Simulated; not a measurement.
Entries from a set of simulations; values are calculated unless marked as measured. Some values are withheld and marked by numbers in brackets.

## Si(111) with SiHF2 on 25 % of the top atoms and H on the rest: bands and core levels

The cell holds 35 atoms: 2 F, 8 H and 25 Si. Its edges and angles: a = 7.679 Å, b = 7.679 Å, c = 25.218 Å, α = 90.0°, β = 90.0°, γ = 60.0°. It derives from Si. How the cell was made: terminated face; group: SiHF2; share of top atoms: 0.25; rest: H; oxygen in back bonds: 0; lower face: H.; then relaxed. Regions: ad, 7 atoms (1 Si, 2 F and 4 H); L1, 4 atoms (4 Si); L2, 4 atoms (4 Si); L3, 4 atoms (4 Si); mid, 4 atoms (4 Si); rest, 12 atoms (8 Si and 4 H). Vacuum lies along c.

* method: DFT, PBE, plane-wave PAW, default files, scalar-relativistic
* program: unnamed code
* settings of one run: cutoff 420 eV, 3×3×1 k-mesh, Fermi-Dirac occupations, smearing width 0.02 eV, photon energies (21.2, 100, 1486.7, 2150, 9251.7) eV, gaussian fwhm 0.35 eV, lorentzian fwhm at zero 0.05 eV, sample temperature 20 K, light unpolarised, analyser angle 54.7 deg from the beam (unpolarised) or the polarisation (linear), emission gaussian fwhm 0.5 eV, DOS method Gaussian, spectral half width 0.05 eV, supercell matrix ([2, 0, 0], [0, 2, 0], [0, 0, 1]), paw, dipole on, PAW set soft 2
* cost: 3 runs, 9.7 min in all on 4 threads of Arm Neoverse V2, shared host (the runs of this entry)
* notes: The program’s warnings: xc potential rough in thin density. The affinity uses the Kohn–Sham gap, which is too small, so the true affinity is lower and the true ionisation potential usually higher.
* ionisation potential: 5.31 eV (upper face; lower face 4.69 eV)
* electron affinity (Kohn–Sham): [1]
* Si core shifts among the listed atoms, from the last listed one: +0.00 to +2.69 eV

Q: Give the missing entries.

[1] electron affinity (Kohn–Sham) (Si25H8F2): 4.18 eV (slab's lowest empty level against the upper vacuum). The valence top of Si(111) with SiHF2 on 25 % of the top atoms and H on the rest lies 5.31 eV (upper face; lower face 4.69 eV) below the vacuum and the lowest empty level 4.18 eV below the vacuum of the upper face.

[Hosts, paths, dates, database ids (printed as entryN), source tags and the programs' standing remarks are cut or masked in the printed files.]

[Maps of the electrostatic potential energy from the program leave out the sawtooth potential of an applied field or a dipole correction, so their vacuum need not be flat; work functions include it.]
